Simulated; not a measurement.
# Simulated STM of Au(100)-(2x1) missing row

What would an STM show on Au(100)-(2x1) missing row at several biases?

Program: an electronic-structure code. Level of theory: plane-wave DFT, PBE, built-in PAW, in the first sound run; inputs show where later runs differ. Results are calculated unless marked as measured.

**1. The structure**

The cell holds 7 atoms: 7 Au. Its edges and angles: a = 5.770 Å, b = 2.885 Å, c = 23.120 Å, α = 90.0°, β = 90.0°, γ = 90.0°. Vacuum lies along c.

**2. Relaxation**

The structure is relaxed first, because levels and dipoles at a surface follow the positions of the outer atoms.

Contents of input.yaml:

```yaml
crystal:
  lattice:
    - [5.7699913345, 0.0, 0.0]
    - [0.0, 2.8849956672, 0.0]
    - [0.0, 0.0, 23.12]
  atoms:
    - { symbol: Au, position: [0.25, 0.5, 0.3676470588] }
    - { symbol: Au, position: [0.75, 0.5, 0.3676470588] }
    - { symbol: Au, position: [0.0, 0.0, 0.4558823529] }
    - { symbol: Au, position: [0.5, 0.0, 0.4558823529] }
    - { symbol: Au, position: [0.25, 0.5, 0.5441176471] }
    - { symbol: Au, position: [0.75, 0.5, 0.5441176471] }
    - { symbol: Au, position: [0.0, 0.0, 0.6323529412] }
kpoints:
  mp_grid: { grid: [5, 10, 1] }
hamiltonian:
  xc: pbe
scf:
  occupations: { method: fermi_dirac, width: 0.1 }
  convergence: { dr2_threshold: 1.0e-08 }
efield:
  axis: 3
  dipole_correction: true
  ramp_position: 0.97
  ramp_width: 0.06
relax:
  f_tol: 0.015
  max_steps: 90
  constraints: [{ sites: [0, 1, 2, 3] }]
output:
  write_potential: true
  write_density: true
  volumetric_format: npy
```

The run is started by

```
dft run input.yaml --threads 4 --pin off --max-ram 6144MiB --backend cpu --events-out ev --progress --plain --runs-dir out
```

Numbers of over 12 decimals in the logs are rounded to 6 here.

Log:

```text
Engine: dft, x86_64-unknown-linux-gnu
Pseudopotentials: kind: paw
Pseudopotential: Au, paw, valence charge 19, recommended cutoff 420 eV (normal), Au.paw
Functional definition: PBE
  parameter kappa = 0.804
  parameter beta = 0.066725
  exchange = pbe_x(kappa = kappa, mu = beta*pi^2/3)
  correlation = pbe_c(beta = beta)
Crystal: 7 atoms, lattice volume = 384.865 Å³
Basis set: ecut = 420 eV, 7539 PW (Γ), exchange–correlation on 80×40×320 points (8 copies of the dense FFT grid, shifted against one another)
Bands: 80, of which v1, the nominal top of the filled ones, is band 67 counted from 1 (66 counted from 0)
Symmetry: 4 space group operations
Space group: Pmm2 (ITA 25), of the structure as read, at distance tolerance 7.3e-5 Å
k-points: 18 of 50
Non-local potential: Au, projectors of the file, l = 0: 3, l = 1: 2, l = 2: 2, l = 3: 1
PAW form: soft (Blöchl's): semilocal exchange-correlation on the pseudo side does not see the compensation charge
PAW one-centre angular grid: Au, 590 points (default); XC on 64 Gauss nodes
Initial density: superposition of atomic densities (neutral atoms: chi_scale 0, normalization atom), corrected by the library's trained network
Initial wavefunctions: pseudopotential atomic-orbital guess
Functional: x = pbe(κ = 0.804, μ = 0.219515), c = pbe(β = 0.066725)
SCF iter   1: F=—  HF=-92043.345000 eV  |F-HF|=—  |Δ(HF+E_count)|=         —  Δρ=2.36e-3  dr2=1.89e-1  ethr=1.77e-3  p=0.005 e·Å  D=2.50e-3 V/Å  ΔV_dip=-0.06 eV  dr2_dipole=7.02e-3  V_vac-E_F(+/−)=4.67/4.73 eV  ⟨swp⟩=8.4  Hψ=6249  notcnv=0  defer=32
efield: sawtooth ramp at fractional position 0.9700 (set: `efield.ramp_position`, or a place that a band, a saddle search or an elastic batch's reference lends), width 0.0600; the density the first Hamiltonian is built on has a dipole p = 0.005 e·Å; the dipole correction subtracts the counter field D = 2.50e-3 V/Å, which shifts the + side's vacuum level by -0.06 eV against the − side's; the planar-averaged density in the ramp window peaks in size at 1.4e-5 e/Å³
preconditioner: auto → LDOS  [metal: Δε(μ)=0.168 eV  Ē_g=8.422 eV  σ=0.100 eV  W_gap=0.39  n_scr=66 (ndim 8)  ℏωp=16.6 eV  f_vac=0.621  D(μ)=2.33/eV (n_scr^D=6)  β→1.0]
SCF iter   2: F=—  HF=-92043.359126 eV  |F-HF|=—  |Δ(HF+E_count)|=   1.41e-2  Δρ=2.27e-3  dr2=7.63e-2  ethr=1.42e-4  p=0.009 e·Å  D=4.38e-3 V/Å  ΔV_dip=-0.10 eV  dr2_dipole=1.94e-4  V_vac-E_F(+/−)=4.99/5.09 eV  ⟨swp⟩=2.1  Hψ=2508  notcnv=0  defer=70
SCF iter   3: F=—  HF=-92043.346093 eV  |F-HF|=—  |Δ(HF+E_count)|=   1.30e-2  Δρ=4.28e-4  dr2=9.12e-4  ethr=5.74e-5  p=0.007 e·Å  D=3.38e-3 V/Å  ΔV_dip=-0.08 eV  dr2_dipole=6.60e-5  V_vac-E_F(+/−)=4.93/5.01 eV  ⟨swp⟩=2.0  Hψ=2129  notcnv=0  defer=70
SCF iter   4: F=—  HF=-92043.345968 eV  |F-HF|=—  |Δ(HF+E_count)|=   1.25e-4  Δρ=1.79e-4  dr2=2.51e-4  ethr=6.86e-7  p=0.007 e·Å  D=3.52e-3 V/Å  ΔV_dip=-0.08 eV  dr2_dipole=1.51e-5  V_vac-E_F(+/−)=4.93/5.02 eV  ⟨swp⟩=3.4  Hψ=3162  notcnv=0  defer=70
SCF iter   5: F=—  HF=-92043.345933 eV  |F-HF|=—  |Δ(HF+E_count)|=   3.57e-5  Δρ=4.71e-5  dr2=1.86e-5  ethr=1.89e-7  p=0.008 e·Å  D=3.62e-3 V/Å  ΔV_dip=-0.08 eV  dr2_dipole=8.27e-7  V_vac-E_F(+/−)=4.94/5.02 eV  ⟨swp⟩=2.2  Hψ=2063  notcnv=0  defer=70
SCF iter   6: F=—  HF=-92043.345827 eV  |F-HF|=—  |Δ(HF+E_count)|=   1.06e-4  Δρ=1.63e-5  dr2=1.59e-6  ethr=1.40e-8  p=0.008 e·Å  D=3.63e-3 V/Å  ΔV_dip=-0.08 eV  dr2_dipole=2.77e-7  V_vac-E_F(+/−)=4.94/5.02 eV  ⟨swp⟩=2.1  Hψ=2138  notcnv=0  defer=70
SCF iter   7: F=—  HF=-92043.345632 eV  |F-HF|=—  |Δ(HF+E_count)|=   1.94e-4  Δρ=5.85e-6  dr2=1.20e-7  ethr=1.19e-9  p=0.008 e·Å  D=3.66e-3 V/Å  ΔV_dip=-0.08 eV  dr2_dipole=1.43e-8  V_vac-E_F(+/−)=4.94/5.02 eV  ⟨swp⟩=2.2  Hψ=2212  notcnv=0  defer=66
SCF iter   8: F=-92043.345633 eV  HF=-92043.345632 eV  |F-HF|=2.81e-8  |Δ(HF+E_count)|=   2.82e-7  Δρ=1.27e-6  dr2=7.67e-9  ethr=7.52e-12  p=0.008 e·Å  D=3.67e-3 V/Å  ΔV_dip=-0.08 eV  dr2_dipole=6.98e-10  V_vac-E_F(+/−)=4.94/5.02 eV  ⟨swp⟩=8.4  Hψ=10581  notcnv=0
SCF 1 converged in 8 iterations: F = -92043.345633 eV  dr2 = 7.67e-9
  greatest PAW one-centre occupation: 1.000 electrons in one spin orbital (limit 2), on the Au atom at site 3 (counted from 0), in its partial waves of l = 0
relax step   1: F+E_penalty+E_count = -92043.34563251 eV  Δ(F+E_penalty+E_count) = +0.000e0 eV  max|allowed force component| = 5.781e-1 eV/Å  Δτ_max = 0.0000 Å  (8 SCF iters, accepted)
Initial density: handed on by an earlier stage of this run
Initial wavefunctions: those handed on with the density
iter 1 solved again at ethr=6.13e-5 eV; its pass at ethr=3.10e-3 eV (dr2=8.15e-2 eV) is discarded
SCF iter   1: F=—  HF=-92043.422867 eV  |F-HF|=—  |Δ(HF+E_count)|=         —  Δρ=4.56e-3  dr2=9.04e-2  ethr=6.13e-5  p=0.008 e·Å  D=3.67e-3 V/Å  ΔV_dip=-0.08 eV  dr2_dipole=4.18e-3  V_vac-E_F(+/−)=4.96/5.04 eV  ⟨swp⟩=2.0  Hψ=5924  notcnv=0  defer=66
efield: sawtooth ramp at fractional position 0.9700 (set: `efield.ramp_position`, or a place that a band, a saddle search or an elastic batch's reference lends), width 0.0600; the density the first Hamiltonian is built on has a dipole p = 0.008 e·Å; the dipole correction subtracts the counter field D = 3.67e-3 V/Å, which shifts the + side's vacuum level by -0.08 eV against the − side's; the planar-averaged density in the ramp window peaks in size at 7.8e-6 e/Å³
preconditioner: auto → LDOS  [metal: Δε(μ)=0.093 eV  Ē_g=8.426 eV  σ=0.100 eV  W_gap=0.23  n_scr=66 (ndim 8)  ℏωp=16.6 eV  f_vac=0.618  D(μ)=2.29/eV (n_scr^D=6)  β→1.0]
SCF iter   2: F=—  HF=-92043.430106 eV  |F-HF|=—  |Δ(HF+E_count)|=   7.24e-3  Δρ=3.02e-3  dr2=1.13e-1  ethr=6.13e-5  p=0.015 e·Å  D=7.02e-3 V/Å  ΔV_dip=-0.16 eV  dr2_dipole=8.31e-3  V_vac-E_F(+/−)=4.86/5.03 eV  ⟨swp⟩=2.0  Hψ=2510  notcnv=0  defer=66
SCF iter   3: F=—  HF=-92043.406422 eV  |F-HF|=—  |Δ(HF+E_count)|=   2.37e-2  Δρ=6.23e-4  dr2=1.88e-3  ethr=6.13e-5  p=0.011 e·Å  D=5.25e-3 V/Å  ΔV_dip=-0.12 eV  dr2_dipole=5.61e-5  V_vac-E_F(+/−)=4.91/5.03 eV  ⟨swp⟩=2.0  Hψ=2453  notcnv=0  defer=66
SCF iter   4: F=—  HF=-92043.406268 eV  |F-HF|=—  |Δ(HF+E_count)|=   1.54e-4  Δρ=2.46e-4  dr2=4.43e-4  ethr=1.41e-6  p=0.012 e·Å  D=5.43e-3 V/Å  ΔV_dip=-0.13 eV  dr2_dipole=5.44e-6  V_vac-E_F(+/−)=4.91/5.03 eV  ⟨swp⟩=2.6  Hψ=2711  notcnv=0  defer=66
SCF iter   5: F=—  HF=-92043.406174 eV  |F-HF|=—  |Δ(HF+E_count)|=   9.39e-5  Δρ=6.08e-5  dr2=2.63e-5  ethr=3.33e-7  p=0.011 e·Å  D=5.30e-3 V/Å  ΔV_dip=-0.12 eV  dr2_dipole=5.73e-7  V_vac-E_F(+/−)=4.91/5.03 eV  ⟨swp⟩=2.1  Hψ=2121  notcnv=0  defer=66
[...]
SCF iter   3: F=—  HF=-92043.423825 eV  |F-HF|=—  |Δ(HF+E_count)|=   4.16e-3  Δρ=2.78e-4  dr2=3.34e-4  ethr=1.08e-5  p=0.011 e·Å  D=5.00e-3 V/Å  ΔV_dip=-0.12 eV  dr2_dipole=6.72e-6  V_vac-E_F(+/−)=4.91/5.03 eV  ⟨swp⟩=2.0  Hψ=2356  notcnv=0  defer=72
SCF iter   4: F=—  HF=-92043.423772 eV  |F-HF|=—  |Δ(HF+E_count)|=   5.29e-5  Δρ=1.03e-4  dr2=8.48e-5  ethr=2.51e-7  p=0.011 e·Å  D=4.94e-3 V/Å  ΔV_dip=-0.11 eV  dr2_dipole=1.03e-6  V_vac-E_F(+/−)=4.91/5.03 eV  ⟨swp⟩=3.0  Hψ=2845  notcnv=0  defer=72
SCF iter   5: F=—  HF=-92043.423722 eV  |F-HF|=—  |Δ(HF+E_count)|=   5.00e-5  Δρ=3.25e-5  dr2=7.54e-6  ethr=6.37e-8  p=0.011 e·Å  D=4.99e-3 V/Å  ΔV_dip=-0.12 eV  dr2_dipole=1.70e-7  V_vac-E_F(+/−)=4.91/5.03 eV  ⟨swp⟩=2.0  Hψ=2047  notcnv=0  defer=72
SCF iter   6: F=—  HF=-92043.423475 eV  |F-HF|=—  |Δ(HF+E_count)|=   2.47e-4  Δρ=8.12e-6  dr2=4.92e-7  ethr=5.67e-9  p=0.011 e·Å  D=4.99e-3 V/Å  ΔV_dip=-0.12 eV  dr2_dipole=4.87e-8  V_vac-E_F(+/−)=4.91/5.03 eV  ⟨swp⟩=2.0  Hψ=2098  notcnv=0  defer=72
SCF iter   7: F=—  HF=-92043.423475 eV  |F-HF|=—  |Δ(HF+E_count)|=   2.35e-7  Δρ=2.76e-6  dr2=2.68e-8  ethr=3.70e-10  p=0.011 e·Å  D=4.99e-3 V/Å  ΔV_dip=-0.12 eV  dr2_dipole=4.57e-10  V_vac-E_F(+/−)=4.91/5.03 eV  ⟨swp⟩=2.0  Hψ=2066  notcnv=0  defer=72
SCF iter   8: F=-92043.423475 eV  HF=-92043.423475 eV  |F-HF|=8.70e-9  |Δ(HF+E_count)|=   8.59e-8  Δρ=8.47e-7  dr2=2.67e-9  ethr=7.52e-12  p=0.011 e·Å  D=4.98e-3 V/Å  ΔV_dip=-0.12 eV  dr2_dipole=5.95e-12  V_vac-E_F(+/−)=4.91/5.03 eV  ⟨swp⟩=10.0  Hψ=9953  notcnv=0
SCF 3 converged in 8 iterations: F = -92043.423475 eV  dr2 = 2.67e-9
relax step   3: F+E_penalty+E_count = -92043.42347487 eV  Δ(F+E_penalty+E_count) = -1.763e-2 eV  max|allowed force component| = 2.691e-2 eV/Å  Δτ_max = 0.0731 Å  (8 SCF iters, accepted)
[...]
relax step   4: F+E_penalty+E_count = -92043.42350380 eV  Δ(F+E_penalty+E_count) = -2.893e-5 eV  max|allowed force component| = 3.073e-2 eV/Å  Δτ_max = 0.0088 Å  (6 SCF iters, accepted)
SCF iter   1: F=—  HF=-92043.423901 eV  |F-HF|=—  |Δ(HF+E_count)|=         —  Δρ=9.54e-5  dr2=4.41e-5  ethr=3.31e-7  p=0.011 e·Å  D=5.10e-3 V/Å  ΔV_dip=-0.12 eV  dr2_dipole=5.51e-6  V_vac-E_F(+/−)=4.91/5.03 eV  ⟨swp⟩=3.0  Hψ=3058  notcnv=0  defer=72
efield: sawtooth ramp at fractional position 0.9700 (set: `efield.ramp_position`, or a place that a band, a saddle search or an elastic batch's reference lends), width 0.0600; the density the first Hamiltonian is built on has a dipole p = 0.011 e·Å; the dipole correction subtracts the counter field D = 5.10e-3 V/Å, which shifts the + side's vacuum level by -0.12 eV against the − side's; the planar-averaged density in the ramp window peaks in size at 1.2e-5 e/Å³
preconditioner: auto → LDOS  [metal: Δε(μ)=0.128 eV  Ē_g=8.455 eV  σ=0.100 eV  W_gap=0.31  n_scr=66 (ndim 8)  ℏωp=16.6 eV  f_vac=0.620  D(μ)=2.32/eV (n_scr^D=6)  β→1.0]
SCF iter   2: F=—  HF=-92043.423878 eV  |F-HF|=—  |Δ(HF+E_count)|=   2.34e-5  Δρ=4.95e-5  dr2=2.79e-5  ethr=3.32e-8  p=0.011 e·Å  D=5.00e-3 V/Å  ΔV_dip=-0.12 eV  dr2_dipole=2.40e-6  V_vac-E_F(+/−)=4.91/5.03 eV  ⟨swp⟩=2.1  Hψ=2629  notcnv=0  defer=72
SCF iter   3: F=—  HF=-92043.423870 eV  |F-HF|=—  |Δ(HF+E_count)|=   7.86e-6  Δρ=1.40e-5  dr2=1.16e-6  ethr=2.10e-8  p=0.011 e·Å  D=5.04e-3 V/Å  ΔV_dip=-0.12 eV  dr2_dipole=3.26e-9  V_vac-E_F(+/−)=4.91/5.03 eV  ⟨swp⟩=2.0  Hψ=2172  notcnv=0  defer=72
SCF iter   4: F=—  HF=-92043.423622 eV  |F-HF|=—  |Δ(HF+E_count)|=   2.48e-4  Δρ=3.51e-6  dr2=5.50e-8  ethr=8.74e-10  p=0.011 e·Å  D=5.04e-3 V/Å  ΔV_dip=-0.12 eV  dr2_dipole=4.84e-10  V_vac-E_F(+/−)=4.91/5.03 eV  ⟨swp⟩=3.1  Hψ=2550  notcnv=0  defer=72
SCF iter   5: F=-92043.423622 eV  HF=-92043.423622 eV  |F-HF|=4.44e-9  |Δ(HF+E_count)|=   6.58e-9  Δρ=9.56e-7  dr2=3.99e-9  ethr=7.52e-12  p=0.011 e·Å  D=5.04e-3 V/Å  ΔV_dip=-0.12 eV  dr2_dipole=1.96e-10  V_vac-E_F(+/−)=4.91/5.03 eV  ⟨swp⟩=10.0  Hψ=9960  notcnv=0
SCF 5 converged in 5 iterations: F = -92043.423622 eV  dr2 = 3.99e-9
relax step   5: F+E_penalty+E_count = -92043.42362171 eV  Δ(F+E_penalty+E_count) = -1.179e-4 eV  max|allowed force component| = 2.325e-4 eV/Å  Δτ_max = 0.0037 Å  (5 SCF iters, accepted)
NSCF: frozen V_eff on 18 k-points
the band table was solved once a step of the walk had ended and its energy, with any forces and stress, was formed, with the checks that follow a solve (7760 applications of the Hamiltonian). They found nothing against the state; the energy, forces and stress were not computed again (output.eigenvalues in the input reference)
WARN: The output density's exchange-correlation potential varies sharply where the density is thin. Do not read a vacuum level from v_tot or v_xc, or from such a field of the output density. On a cell that repeats whose density bears no net charge and no dipole along the vacuum's axis use v_es (v_loc + v_h of the components); under efield.dipole_correction with no amplitude use v_es + v_field, which holds any externa [...]
SCF converged after 5 iterations
Free energy (F): -92043.423622 eV
Harris-Foulkes:  -92043.423622 eV  (|F-HF|=4.44e-9)
Internal energy: -92043.348233 eV  (E = F + TS)
E sigma→0 (E₀):  -92043.385927 eV
Entropy (-TS):   -0.075389 eV (-10.770 meV/atom)
Fermi energy:    2.912092 eV
Dipole field:    D = 0.005055 V/Å  (p = 0.010752 e·Å, saw-weighted, corrected)
Work function:   Φ+ = 4.9089 eV   Φ− = 5.0257 eV
Levels:          The Fermi level and band energies are counted from a zero that moves with the ramp; work functions are not
--- Per-component energies (eV) ---
  E_band       = -3746.049947
  E_kinetic    = 4230.421249
  E_local      = -184048.595995  (includes V_loc(G=0)·N_el)
  E_nonlocal   = 521.341109
  E_hartree    = 90002.188477
  E_xc         = -1591.029949
  E_vxc        = -1919.337155  (∫ρ·V_xc dr)
  E_paw        = -67948.830056  (= ΣΔE_a)
  E_vpaw       = -2534.525525  (= ΣTr[D̂ρ^β])
  E_aug_tail   = 0.010144  (compensation charges beyond the density's cutoff)
  E_efield     = 0.000027  (sawtooth field / dipole correction)
  E_vefield    = 0.271343  (∫n·V_field dr)
  E_ewald      = 66791.146762
  E_smearing   = -0.075389  (= −TS)
  E_closure    = 0.000000  (closes the sum)
  Σ components = -92043.423622   (vs F -92043.423622, Δ=0.00e0)
--- Forces (eV/Å), atoms counted from 1 ---
  atom   1  Au    -0.01833900     0.00000000    -0.34259805
  atom   2  Au     0.01833900    -0.00000000    -0.34259805
  atom   3  Au     0.00000000    -0.00000000     0.24676037
  atom   4  Au     0.00000000     0.00000000     0.43834811
  atom   5  Au    -0.00023254    -0.00000000    -0.00000756
  atom   6  Au     0.00023254     0.00000000    -0.00000756
  atom   7  Au     0.00000000     0.00000000     0.00013548
  max |Σ_I F_I| component: 3.27e-5 eV/Å
--- Band table (eV; the first three rows and the last of 18) ---
  k-point 0: bands = [... 63 lower, 1.1298, 1.1930, 1.2568, 2.6660, 2.8664, 3.0681, 3.3029, 4.3704, ... 9 higher]
  k-point 1: bands = [... 63 lower, 1.0430, 1.2221, 1.2463, 2.9947, 3.1288, 3.3562, 3.8537, 4.6208, ... 9 higher]
  k-point 2: bands = [... 63 lower, 1.0751, 1.2509, 1.7532, 3.5213, 3.6297, 4.0955, 5.0797, 5.1246, ... 9 higher]
  k-point 17: bands = [... 63 lower, 3.5870, 3.5963, 4.0553, 4.2026, 4.7435, 4.7555, 5.6493, 5.9907, ... 9 higher]
--- Relaxed structure (5 steps of the walk, 5 accepted, 0 SCFs on fresh bases) ---
  F+E_penalty+E_count = -92043.42362171 eV   max|allowed force component| = 2.325e-4 eV/Å
  atoms:
    - { symbol: Au, position: [0.25, 0.500000, 0.367647] }
    - { symbol: Au, position: [0.75, 0.500000, 0.367647] }
    - { symbol: Au, position: [0.0, 0.0, 0.4558823529] }
    - { symbol: Au, position: [0.5, 0.0, 0.4558823529] }
    - { symbol: Au, position: [0.258660, 0.500000, 0.549121] }
    - { symbol: Au, position: [0.741340, 0.500000, 0.549121] }
    - { symbol: Au, position: [0, 0, 0.632529] }
```

Elapsed: 41 s, on 4 threads of Intel Xeon at 2.80GHz (Skylake/Cascade Lake), shared host; peak memory 1.1 GiB.

The steps of the relaxation:

```csv
step,energy less that of the first step (eV),largest force component (eV/Å)
1,0.0000,0.5781
2,-0.0602,0.2026
3,-0.0778,0.0269
4,-0.0779,0.0307
5,-0.0780,0.0002
```

The run keeps the 4 symmetry operations that it works with, so distortions that break them were not tested.

The atoms that moved most (Å):

```csv
atom,dx,dy,dz,length
Au5,0.050,0.000,0.116,0.126
Au6,-0.050,0.000,0.116,0.126
```

Numbers from this step:

```
energy at zero smearing        : -92043.3859 eV
work function, upper face      : 4.909 eV
work function, lower face      : 5.026 eV
dipole along the normal        : 0.01075 e·Å
step between the vacuum levels : -0.1169 eV
```

The relaxation took 5 steps and lowered the energy by 0.078 eV; the largest force on the free atoms ends at 2.3e-4 eV/Å.

The work function of the upper face is 4.91 eV.

[end of part 1 of 3]

[Logs are printed without paths, hosts, clocks, repeated set-up lines and the standing remarks that a program may print on its own settings, such as how far it seeks lower states.]

[Hosts, paths, dates, database ids (printed as entryN), source tags and the programs' standing remarks are cut or masked in the printed files.]
